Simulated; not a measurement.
## Finding the fault: liquid K2CO3 at 1100 K (108 atoms)

Program: an electronic-structure code. The cell: 18 C, 54 O and 36 K.

Input file input.yaml:

```yaml
crystal:
  lattice:
    - [12.89176, 0.0, 0.0]
    - [0.0, 12.89176, 0.0]
    - [0.0, 0.0, 12.89176]
  atoms:
    - { symbol: C, position: [0.24782, 0.39082, 0.6694] }
    - { symbol: O, position: [0.16002, 0.3771, 0.70888] }
    - { symbol: O, position: [0.31356, 0.31801, 0.66163] }
    - { symbol: O, position: [0.27245, 0.48865, 0.65922] }
    - { symbol: C, position: [0.9085, 0.59623, 0.98493] }
    - { symbol: O, position: [0.90966, 0.6853, 0.01927] }
    - { symbol: O, position: [0.83927, 0.56401, 0.92597] }
    - { symbol: O, position: [0.99488, 0.54414, 0.00923] }
    - { symbol: C, position: [0.84089, 0.16064, 0.19352] }
    - { symbol: O, position: [0.88428, 0.24767, 0.1809] }
    - { symbol: O, position: [0.76094, 0.14882, 0.1537] }
    - { symbol: O, position: [0.87042, 0.09118, 0.26783] }
    - { symbol: C, position: [0.7906, 0.10246, 0.61971] }
    - { symbol: O, position: [0.69366, 0.13458, 0.62247] }
    - { symbol: O, position: [0.82251, 0.03691, 0.68185] }
    - { symbol: O, position: [0.85324, 0.16564, 0.56338] }
    - { symbol: C, position: [0.9937, 0.06249, 0.89216] }
    - { symbol: O, position: [0.00699, 0.15569, 0.88415] }
    [... 84 atom lines left out ...]
    - { symbol: K, position: [0.85504, 0.62278, 0.23154] }
    - { symbol: K, position: [0.07449, 0.7972, 0.91543] }
    - { symbol: K, position: [0.53647, 0.58885, 0.38485] }
    - { symbol: K, position: [0.27347, 0.18772, 0.20335] }
    - { symbol: K, position: [0.73539, 0.38068, 0.10923] }
    - { symbol: K, position: [0.22261, 0.18738, 0.80045] }
kpoints:
  mp_grid: { grid: [1, 1, 1] }
hamiltonian:
  xc: pbe
scf:
  occupations: { method: fixed }
  eigensolver: { kind: { support_functions: { accuracy: medium, radius: 2.0 } } }
  max_iter: 100
output:
  forces: true
```

Started as:

```sh
> dft run input.yaml --threads 4 --pin off --max-ram 8192MiB --backend cpu --events-out ev --progress --plain --runs-dir out
```

Output:

```text
Warning: scf.eigensolver.kind.support_functions: disabling space-group detection — the functions' gradient is summed over unrotated k-points, so no spatial operation reduces the k-mesh or symmetrises the density; time reversal is kept, so that k and −k are solved as one point where they differ and the mesh holds both, and exact exchange and, on two spinor components, a DFT+U term hold to it where the run has them: [...]
Warning: basis.ecutwfc = 464 eV, auto-derived: no grid that the accuracy of the support functions lays serves the files at the lower one that their records recommend; a deck with other species or settings can derive another value
settings of this run that can trade accuracy for cost: scf.eigensolver.kind.support_functions [...]
Engine: dft, x86_64-unknown-linux-gnu
Pseudopotentials: kind: paw
Pseudopotential: C, paw, valence charge 4, recommended cutoff 420 eV (normal), C.paw
Pseudopotential: O, paw, valence charge 6, recommended cutoff 420 eV (normal), O.paw
Pseudopotential: K, paw, valence charge 9, recommended cutoff 420 eV (normal), K.paw
[... 5 lines on functional and potentials left out ...]
Error: SCF: the radius of support functions is under 3.81 Å, the least for these sites at the functions' level (scf.eigensolver.kind.support_functions.accuracy). Use scf.eigensolver.kind: auto, or type scf.eigensolver.kind.support_functions.radius at least as long, [...]
```

The job ended after 2.2 s (4 threads of Intel Xeon 6975P-C (Granite Rapids), shared host; peak memory 0.42 GiB).

What is at fault here, and what would mend it?

A radius far too short: support_functions.accuracy = "medium" and support_functions.radius = 2.0.

The fix is to leave the radius at the level's default.

The run ended with an error.

[Logs are printed without paths, hosts, clocks, repeated set-up lines and the standing remarks that a program may print on its own settings, such as how far it seeks lower states.]

[Hosts, paths, dates, database ids (printed as entryN), source tags and the programs' standing remarks are cut or masked in the printed files.]
